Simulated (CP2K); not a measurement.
## Core excitations of cyclohexane

Aim: the absorption lines of gas-phase cyclohexane (C K edge), atom by atom, and how they depend on functional, basis and the core-level correction.

Program: CP2K 2026.2. Level of theory: linear-response TDDFT with core-valence separation, all-electron GAPW. Results are calculated unless marked as measured.

Report form: the programs' logs are mostly left out.

**1. Set-up**

Bond lengths: C1–C2 1.526 Å, C2–C3 1.526 Å, C3–C4 1.526 Å, C4–C5 1.526 Å, C1–C6 1.526 Å, C5–C6 1.526 Å, C1–H7 1.097 Å, C1–H8 1.096 Å, C2–H9 1.096 Å, C2–H10 1.097 Å, C3–H11 1.097 Å, C3–H12 1.096 Å, C4–H13 1.096 Å, C4–H14 1.097 Å. Angles: C1–C2–C3 111.6°, C1–C2–H9 109.7°, C1–C2–H10 109.4°, C3–C2–H9 109.7°, C3–C2–H10 109.4°, H9–C2–H10 106.9°, C2–C1–C6 111.6°, C2–C1–H7 109.4°, C2–C1–H8 109.7°, C6–C1–H7 109.4°, C6–C1–H8 109.7°, H7–C1–H8 107.0°, C2–C3–C4 111.6°, C2–C3–H11 109.4°.

**2. Relaxing the start structure**

The start structure is a rough guess, built from the bonding pattern.

run.inp reads:

```
&GLOBAL
  PROJECT mol
  RUN_TYPE GEO_OPT
  PRINT_LEVEL LOW
  PREFERRED_DIAG_LIBRARY SCALAPACK
&END GLOBAL
&MOTION
  &GEO_OPT
    OPTIMIZER BFGS
    MAX_ITER 60
    MAX_FORCE 6.0E-4
    MAX_DR 6.0E-3
    RMS_DR 3.0E-3
  &END GEO_OPT
&END MOTION
&FORCE_EVAL
  &DFT
    BASIS_SET_FILE_NAME BASIS_MOLOPT_UZH
    POTENTIAL_FILE_NAME POTENTIAL_UZH
    CHARGE 0
    &MGRID
      CUTOFF 320
      REL_CUTOFF 40
    &END MGRID
    &SCF
      EPS_SCF 1.0E-6
      MAX_SCF 60
    &END SCF
    &XC
      &XC_FUNCTIONAL PBE
      &END XC_FUNCTIONAL
    &END XC
  &END DFT
  &SUBSYS
    &CELL
      ABC 12 12 12
      PERIODIC XYZ
    &END CELL
    &TOPOLOGY
      &CENTER_COORDINATES
      &END CENTER_COORDINATES
    &END TOPOLOGY
    &COORD
      C    -0.677300    1.127400   -0.668600
      C     0.751300    1.261100   -0.148000
      C     1.468100   -0.086100   -0.118800
      C     0.677300   -1.127400    0.668600
      C    -0.751300   -1.261100    0.148000
      C    -1.468100    0.086100    0.118800
      H    -0.653800    0.842600   -1.727800
      H    -1.183700    2.097400   -0.609700
      H     1.309500    1.962500   -0.778300
      H     0.732200    1.685600    0.863400
      H     1.616900   -0.441900   -1.145800
      H     2.462800    0.034700    0.324800
      H     1.183700   -2.097400    0.609700
      H     0.653800   -0.842600    1.727800
      H    -1.309500   -1.962500    0.778300
      H    -0.732200   -1.685600   -0.863400
      H    -1.616900    0.441900    1.145800
      H    -2.462800   -0.034700   -0.324800
    &END COORD
    &KIND C
      BASIS_SET TZV2P-MOLOPT-PBE-GTH-q4
      POTENTIAL GTH-PBE-q4
    &END KIND
    &KIND H
      BASIS_SET TZV2P-MOLOPT-PBE-GTH-q1
      POTENTIAL GTH-PBE-q1
    &END KIND
  &END SUBSYS
&END FORCE_EVAL
```

The run is started by

```
$ OMP_NUM_THREADS=2 cp2k.psmp -i run.inp -o run.out
```

The job ended after 55 s (2 threads of Arm Neoverse V2, shared host; peak memory 1 GiB).

The optimisation converged. Bond lengths (Å): C1–C2 1.535, C1–C6 1.535, C2–C3 1.535, C3–C4 1.535, C4–C5 1.535, C5–C6 1.535, C–H 1.101 to 1.104.

**3. C K edge, PBEh(45%), aug-cc-pVDZ**

One atom of each bonding pattern is excited: C1 (bonded to 2 C and 2 H), counted 6 times.

run.inp reads:

```
&GLOBAL
  PROJECT mol
  RUN_TYPE ENERGY
  PRINT_LEVEL LOW
  PREFERRED_DIAG_LIBRARY SCALAPACK
&END GLOBAL
&FORCE_EVAL
  &DFT
    BASIS_SET_FILE_NAME EMSL_BASIS_SETS
    POTENTIAL_FILE_NAME POTENTIAL
    AUTO_BASIS RI_XAS MEDIUM
    CHARGE 0
    &MGRID
      CUTOFF 300
      REL_CUTOFF 50
      NGRIDS 5
    &END MGRID
    &QS
      METHOD GAPW
    &END QS
    &POISSON
      PERIODIC NONE
      PSOLVER WAVELET
    &END POISSON
    &SCF
      SCF_GUESS ATOMIC
      EPS_SCF 1.0E-07
      MAX_SCF 60
    &END SCF
    &XC
      &XC_FUNCTIONAL
        &HYB_GGA_XC_PBEH
          _BETA 0.45
        &END HYB_GGA_XC_PBEH
      &END XC_FUNCTIONAL
      &HF
        FRACTION 0.45
        &MEMORY
          MAX_MEMORY 6000
        &END MEMORY
      &END HF
    &END XC
    &XAS_TDP
      &DONOR_STATES
        DEFINE_EXCITED BY_INDEX
        ATOM_LIST 1
        STATE_TYPES 1s
        N_SEARCH 6
        LOCALIZE
      &END DONOR_STATES
      TAMM_DANCOFF T
      N_EXCITED 30
      GRID C 150 200
      &KERNEL
        RI_REGION 3
        &XC_FUNCTIONAL
          &HYB_GGA_XC_PBEH
            _BETA 0.45
          &END HYB_GGA_XC_PBEH
        &END XC_FUNCTIONAL
        &EXACT_EXCHANGE
          FRACTION 0.45
        &END EXACT_EXCHANGE
      &END KERNEL
    &END XAS_TDP
    &LOCALIZE
    &END LOCALIZE
  &END DFT
  &SUBSYS
    &CELL
      ABC 13 13 13
      PERIODIC NONE
    &END CELL
    &TOPOLOGY
      &CENTER_COORDINATES
      &END CENTER_COORDINATES
    &END TOPOLOGY
    &COORD
      C    -0.681054    1.134388   -0.670765
      C     0.756158    1.268981   -0.149847
      C     1.476741   -0.085666   -0.118315
      C     0.681054   -1.134388    0.670765
      C    -0.756158   -1.268981    0.149847
      C    -1.476741    0.085666    0.118315
      H    -0.655070    0.843767   -1.735733
      H    -1.192283    2.108704   -0.628118
      H     1.318993    1.983355   -0.770513
      H     0.734504    1.692338    0.869632
      H     1.621929   -0.443659   -1.152702
      H     2.482968    0.030072    0.313571
      H     1.192283   -2.108704    0.628118
      H     0.655070   -0.843767    1.735733
      H    -1.318993   -1.983355    0.770513
      H    -0.734504   -1.692338   -0.869632
      H    -1.621929    0.443659    1.152702
      H    -2.482968   -0.030072   -0.313571
    &END COORD
    &KIND C
      BASIS_SET aug-cc-pVDZ
      POTENTIAL ALL
    &END KIND
    &KIND H
      BASIS_SET aug-cc-pVDZ
      POTENTIAL ALL
    &END KIND
  &END SUBSYS
&END FORCE_EVAL
```

Wall time 97 s (2 threads); peak memory 3.1 GiB.

246 basis functions. The leading line of an atom is its first one with 35 % of the strongest within 2.5 eV of its lowest line over the strength cut. The first lines with a strength over 0.0015, states within 0.01 eV together:

```csv
atom,energy (eV),states,"strength, one atom"
"C1 (bonded to 2 C and 2 H), 6 alike",283.63,1,0.0095
,284.10,1,0.0150
,284.69,1,0.0016
,285.17,1,0.0070
,286.08,1,0.0069
,286.18,1,0.0045
,286.24,1,0.0035
```

On this uncorrected scale the thresholds (GW2X ionisation energy less its shift, from the run below) lie at C1 285.5 eV; lines above them are discretised continuum.

Broadened with Gaussians of full width 0.5 eV, alike atoms added (oscillator strength per eV; rows of zeros left out):

```csv
E (eV),sum
283.00,0.001
283.25,0.021
283.50,0.091
283.75,0.137
284.00,0.176
284.25,0.135
284.50,0.047
284.75,0.037
285.00,0.068
285.25,0.087
285.50,0.044
285.75,0.042
286.00,0.135
286.25,0.204
286.50,0.206
286.75,0.198
287.00,0.208
287.25,0.201
287.50,0.149
287.75,0.196
288.00,0.251
288.25,0.222
288.50,0.116
```

**4. GW2X correction, C K edge**

Changed: GW2X switched on. The orbitals of the earlier run with this functional and basis are copied in, so most of the SCF is skipped.

run.inp: that of step 3 with these lines changed.

```diff
@@ -25,3 +25,3 @@
     &SCF
-      SCF_GUESS ATOMIC
+      SCF_GUESS RESTART
       EPS_SCF 1.0E-07
@@ -64,2 +64,4 @@
       &END KERNEL
+      &GW2X
+      &END GW2X
     &END XAS_TDP
```

It took 39 s on 2 threads; peak memory 3.2 GiB.

The closing ENERGY line (-234.217 Ha) differs from the SCF total energy (-235.658 Ha); it is printed after the GW2X step and isn't used here.

Against PBEh(45%) in aug-cc-pVDZ, the leading line moves by +5.93 eV, to 289.56 eV.

```csv
atom,GW2X shift (eV),core ionisation energy (eV),leading line (eV),term value (eV)
C1,5.93,291.44,289.56,1.88
```

**5. Another functional, C K edge**

Changed: functional from PBEh(45%) to PBE0.

run.inp: that of step 3 with these lines changed.

```diff
@@ -32,3 +32,2 @@
         &HYB_GGA_XC_PBEH
-          _BETA 0.45
         &END HYB_GGA_XC_PBEH
@@ -36,3 +35,3 @@
       &HF
-        FRACTION 0.45
+        FRACTION 0.25
         &MEMORY
@@ -57,3 +56,2 @@
           &HYB_GGA_XC_PBEH
-            _BETA 0.45
           &END HYB_GGA_XC_PBEH
@@ -61,3 +59,3 @@
         &EXACT_EXCHANGE
-          FRACTION 0.45
+          FRACTION 0.25
         &END EXACT_EXCHANGE
```

Run time: 93 s. Hardware: 2 threads; peak memory 3.1 GiB.

Against PBEh(45%) in aug-cc-pVDZ, the leading line moves by -6.58 eV, to 277.05 eV; the strength of C1's goes from 0.0095 to 0.0039. The next line of C1 over the strength cut lies 0.41 eV higher, against 0.47.

**6. Another basis, C K edge**

Changed: basis from aug-cc-pVDZ to pc-1.

run.inp: that of step 3 with these lines changed.

```diff
@@ -98,3 +98,3 @@
     &KIND C
-      BASIS_SET aug-cc-pVDZ
+      BASIS_SET pc-1
       POTENTIAL ALL
@@ -102,3 +102,3 @@
     &KIND H
-      BASIS_SET aug-cc-pVDZ
+      BASIS_SET pc-1
       POTENTIAL ALL
```

The job ended after 34 s (2 threads; peak memory 1.4 GiB; 57 s of CPU time).

Against PBEh(45%) in aug-cc-pVDZ, the leading line moves by +0.51 eV, to 284.14 eV; the strength of C1's goes from 0.0095 to 0.0179. The next line of C1 over the strength cut lies 0.37 eV higher, against 0.47.

```csv
atom,energy (eV),states,"strength, one atom"
"C1 (bonded to 2 C and 2 H), 6 alike",284.14,1,0.0179
,284.51,1,0.0314
,285.90,1,0.0051
,285.92,1,0.0087
```

**7. Scalar relativity, C K edge**

Changed: relativity from none to ZORA.

run.inp: that of step 3 with these lines changed.

```diff
@@ -29,2 +29,7 @@
     &END SCF
+    &RELATIVISTIC
+      METHOD ZORA
+      ZORA_TYPE MP
+      TRANSFORMATION ATOM
+    &END RELATIVISTIC
     &XC
```

It took 93 s on 2 threads; peak memory 3.1 GiB; 2.9 min of CPU time.

Against PBEh(45%) in aug-cc-pVDZ, the leading line moves by +0.30 eV, to 283.93 eV.

**8. A changed run, C K edge**

In this try the input is made faulty on purpose, to show what that does.

run.inp: that of step 3 with these lines changed.

```diff
@@ -25,3 +25,3 @@
     &SCF
-      SCF_GUESS ATOMIC
+      SCF_GUESS RESTART
       EPS_SCF 1.0E-07
@@ -52,3 +52,3 @@
       N_EXCITED 30
-      GRID C 150 200
+      GRID C 10 15
       &KERNEL
```

It took 32 s on 2 threads; peak memory 2.9 GiB.

The input has a fault: the atomic grid of the kernel is far too coarse. Against PBEh(45%) in aug-cc-pVDZ, the leading lines stay where they were.

```csv
atom,energy (eV),states,"strength, one atom"
"C1 (bonded to 2 C and 2 H), 6 alike",283.63,1,0.0094
,284.10,1,0.0148
,284.69,1,0.0016
,285.17,1,0.0070
```

**9. The C K edge level by level**

```csv
level,exact exchange (%),C1 (eV)
PBE0,25,277.05
PBEh(45%),45,283.63
PBEh(45%) + GW2X,45,289.56
```

Leading lines.

**10. Summary of results**

```yaml
c_1s_ionisation_energy_pbeh_45_gw2x: C1 291.44 eV
c_k_edge_leading_lines_pbeh_45_gw2x: C1 289.56 eV
```

ZORA raises the C K line by 0.30 eV in this basis. At the C K edge the leading line of C1 moves from 277.1 eV (PBE0) to 283.6 eV (PBEh(45%)); with GW2X it lies at 289.6 eV (PBEh(45%)). Lines are vertical, at one geometry, with no vibrational structure. GW2X ionisation energies and lines can be off by 1 to 2 eV either way, and a good line position may hide errors that cancel. These values hold no scalar relativity, about 0.1 eV for C 1s. Rydberg lines, and the discretised continuum above threshold, depend on the basis and the box.

[Logs are printed without paths, hosts, clocks, repeated set-up lines and the standing remarks that a program may print on its own settings, such as how far it seeks lower states.]

[Hosts, paths, dates, database ids (printed as entryN), source tags and the programs' standing remarks are cut or masked in the printed files.]
